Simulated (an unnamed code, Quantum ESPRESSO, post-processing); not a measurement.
# From contact to tunnelling: hexagonal BN layers between Cu(111) leads, part 5 of 5

Aim: how the conductance falls as the barrier grows, for hexagonal BN layers between Cu(111) leads.

Quantum ESPRESSO 7.5; plane-wave DFT, PBE, GBRV ultrasoft pseudopotentials; cross-check by the unnamed code with PAW datasets.

So far. Step 9 (The open system, 3 layers): T goes from 0.00194 to 9.7e-5, a factor of 20. Step 10 (The same in the unnamed code, 3 layers): the unnamed code finds T = 9.2e-5 against pwcond's 9.7e-5.

### 12. The open system, 4 layers

Level of this step: transmission by pwcond, lead and junction from one cell; plane-wave DFT, PBE, GBRV ultrasoft pseudopotentials (Quantum ESPRESSO).

File j3.cond.in:

```
&inputcond
  outdir = './out'
  prefixt = 'j3.scf'
  tran_file = 'j3.cond.dat'
  bdl = 2.4494897430
  bds = 15.3493086236
  ikind = 1
  ewind = 4.0
  epsproj = 1e-05
  nz1 = 7
  energy0 = 0.4
  denergy = -0.4
/
10
  0.00000000 0.00000000 0.01562500
  0.00000000 0.12500000 0.09375000
  0.00000000 0.25000000 0.09375000
  0.00000000 0.37500000 0.09375000
  0.00000000 0.50000000 0.04687500
  0.12500000 0.25000000 0.09375000
  0.12500000 0.37500000 0.18750000
  0.12500000 0.50000000 0.18750000
  0.25000000 0.50000000 0.09375000
  0.25000000 0.62500000 0.09375000
3
```

The run is started by

```
OMP_NUM_THREADS=1 mpirun -n 4 pwcond.x -in j3.cond.in > j3.cond.out
```

Numbers of over 12 decimals in the logs are rounded to 6 here.

The program printed:

```text
[banner, memory and clock lines left out]
Program PWCOND v.7.5 starts

          URL

     ./out/j3.scf.save/

     IMPORTANT: XC functional enforced from input :
     Exchange-correlation= PBE
                           (   1   4   3   4   0   0   0)
     Any further DFT definition will be discarded
     Please, verify this is what you really want

     Check: negative core charge=   -0.000001
     Reading collected, re-writing distributed wavefunctions

===== INPUT FILE containing all the regions =====

     GEOMETRY:

     lattice parameter (alat)  =       4.8639  a.u.
[...]
---  ie =          3  ik =         10
 Nchannels of the left tip =            0
 Right moving states:
   k1(2pi/a)   k2(2pi/a)   E-Ef (eV)
 Left moving states:
   k1(2pi/a)   k2(2pi/a)   E-Ef (eV)

 to transmit
          E-Ef(ev), T =   -0.4000000   0.0000000
   T_tot     0.40000      0.11742E-04
   T_tot     0.00000      0.90090E-05
   T_tot    -0.40000      0.59656E-05

Note: The following floating-point exceptions are signalling: IEEE_UNDERFLOW_FLAG
Note: The following floating-point exceptions are signalling: IEEE_UNDERFLOW_FLAG
Note: The following floating-point exceptions are signalling: IEEE_UNDERFLOW_FLAG
Note: The following floating-point exceptions are signalling: IEEE_UNDERFLOW_FLAG
```

This step gave:

* transmission at the Fermi level, one spin: 4.51e-6
* conductance: 4.51e-6 G₀

Per spin; mean over the k mesh across the current. Transmission, zone mean against energy, zero at the Fermi level:

```
energy (eV)  transmission, zone mean
     -0.400                   3.0e-6
      0.000                   4.5e-6
      0.400                   5.9e-6
```

T goes from 9.7e-5 to 4.5e-6, a factor of 21.

### 13. The same in the unnamed code, 4 layers

Level of this step: plane-wave DFT, PBE, unnamed-code PAW (unnamed code).

File input.yaml:

```yaml
crystal:
  lattice:
    - [2.5738686835, 0.0, 0.0]
    - [1.2869343418, 2.2290356659, 0.0]
    - [0.0, 0.0, 39.5071047784]
  atoms:
    - { symbol: Cu, position: [0.0, 0.0, 0.0] }
    - { symbol: Cu, position: [0.333333333, 0.333333333, 0.0531943556] }
    - { symbol: Cu, position: [0.666666667, 0.666666667, 0.1063887112] }
    - { symbol: Cu, position: [0.0, 0.0, 0.1595830668] }
    - { symbol: Cu, position: [0.333333333, 0.333333333, 0.2127774224] }
    - { symbol: Cu, position: [0.666666667, 0.666666667, 0.2659717779] }
    - { symbol: B, position: [0.666666667, 0.666666667, 0.3469698672] }
    - { symbol: "N", position: [0.0, 0.0, 0.3469698672] }
    - { symbol: B, position: [0.0, 0.0, 0.4312585039] }
    - { symbol: "N", position: [0.666666667, 0.666666667, 0.4312585039] }
    - { symbol: B, position: [0.666666667, 0.666666667, 0.5155471405] }
    - { symbol: "N", position: [0.0, 0.0, 0.5155471405] }
    - { symbol: B, position: [0.0, 0.0, 0.5998357772] }
    - { symbol: "N", position: [0.666666667, 0.666666667, 0.5998357772] }
    - { symbol: Cu, position: [0.0, 0.0, 0.6808338665] }
    - { symbol: Cu, position: [0.333333333, 0.333333333, 0.7340282221] }
    - { symbol: Cu, position: [0.666666667, 0.666666667, 0.7872225776] }
    - { symbol: Cu, position: [0.0, 0.0, 0.8404169332] }
    - { symbol: Cu, position: [0.333333333, 0.333333333, 0.8936112888] }
    - { symbol: Cu, position: [0.666666667, 0.666666667, 0.9468056444] }
kpoints:
  mp_grid: { grid: [11, 11, 1] }
hamiltonian:
  xc: pbe
scf:
  occupations: { method: fermi_dirac, width: 0.1 }
  convergence: { dr2_threshold: 1.0e-08 }
output:
  transmission: { leads: [[0, 3]], e_range: [-0.4, 0.4], de: 0.4, kmesh: [8, 8] }
  write_potential: true
  write_density: true
  volumetric_format: npy
```

The run is started by

```
dft run input.yaml --threads 4 --pin off --max-ram 8192MiB --backend cpu --events-out ev --progress --plain --runs-dir out
```

The program printed:

```text
[...]
Crystal: 20 atoms, lattice volume = 226.662 Å³
Basis set: ecut = 420 eV, 4543 PW (Γ)
Bands: 156, of which v1, the nominal top of the filled ones, is band 130 counted from 1 (129 counted from 0)
Symmetry: 12 space group operations
[...]
k-points: 16 of 121
[...]
k-point 15: bands = [... 126 lower, 14.8379, 14.8437, 14.8781, 14.9137, 14.9159, 15.0256, 15.1338, 15.1875, ... 22 higher]
--- Transmission ---
  basis      : 55 plane waves across, 49 finite elements along
  points     : 10, standing for a mesh of 8 x 8
[...]
channels       : 7.968750e-1 a spin
[...]
slowest decay  : 0.0007 /Å at (0.5000, 0.2500)
  junction   : crystal 0 to crystal 0, -0.35 to 32.85 Å
    transmission   : 4.496448e-6 a spin
[...]
[key lines of the parts left out:]
SCF converged after 10 iterations
Free energy (F): -81670.534444 eV
Fermi energy:    12.498036 eV
```

Run time: 25 s. Hardware: 4 threads; peak memory 1.2 GiB; 95 s of CPU time.

Numbers from this step:

- free energy: -81670.5344 eV
- energy at zero smearing: -81670.4830 eV
- smearing term TS: 0.1029 eV
- Fermi energy: 12.50 eV
- symmetry operations: 12
- transmission at the Fermi level, one spin: 4.50e-6
- lead channels at the Fermi level, one spin: 0.7969
- step of the lead's Hamiltonian over a period: 982.5 meV

Per spin; mean over the k mesh across the current. Table of transmission, zone mean by energy, zero at the Fermi level:

```
energy (eV)  transmission, zone mean
     -0.400                   3.0e-6
      0.000                   4.5e-6
      0.400                   4.2e-6
```

The unnamed code finds T = 4.5e-6 against pwcond's 4.5e-6.

### 14. The series side by side

All levels:

```
level  T by pwcond  T by unnamed  lead channels
    1      0.04026      0.04036         0.7969
    2     0.001936     0.001938         0.8906
    3      9.68e-5      9.17e-5         0.8906
    4      4.51e-6      4.50e-6         0.8906
```

### 15. The arithmetic

For the narrowest barrier, the Landauer sum over the mesh, Σ w T = 0.0938 × 0.206 + 0.0938 × 0.0776 + 0.1875 × 0.0312 + … = 0.04026.

G = 0.0403 × 77.48 µS = 3.12 µS a cell. Times the area of 5.737 Å², the resistance-area product is A/G = 18.4 fΩ m², the leads' contact resistance included.

Free electrons at 1 an atom (3 atoms in 36.2 Å³) have k_F = 1.349 1/Å and offer A k_F²/4π = 0.83 channels per spin; the lead has 0.80 on this mesh.

### 16. Outcome

```json
{"conductance a cell at 1 layer": "0.0403 G₀", "conductance a cell at 2 layers": "0.00194 G₀", "conductance a cell at 3 layers": "9.7e-5 G₀", "conductance a cell at 4 layers": "4.5e-6 G₀", "fall of ln T per layer over the last interval": "3.07"}
```

**Reading.** The conductance goes from 0.0403 G₀ at 1 layer to 4.5e-6 G₀ at 4 layers (PBE, GBRV ultrasoft). Interval by interval ln T falls by 3.03, 3.00 and 3.07 per layer. Over the last interval each layer cuts T by a factor of 21.5. The unnamed code follows the series within a factor of 1.06. Points with over 2.5 times the mean carry up to 79 % of T, so the means lean on few points, and the mesh was not tested. The geometries are as built, not relaxed, and the leads are short. A semilocal barrier gap is too small, so real barriers mostly pass less.

[Logs are printed without paths, hosts, clocks, repeated set-up lines and the standing remarks that a program may print on its own settings, such as how far it seeks lower states.]

[Hosts, paths, dates, database ids (printed as entryN), source tags and the programs' standing remarks are cut or masked in the printed files.]

[Maps of the electrostatic potential energy from the unnamed code leave out the sawtooth potential of an applied field or a dipole correction, so their vacuum need not be flat; planar profiles and work functions include it.]
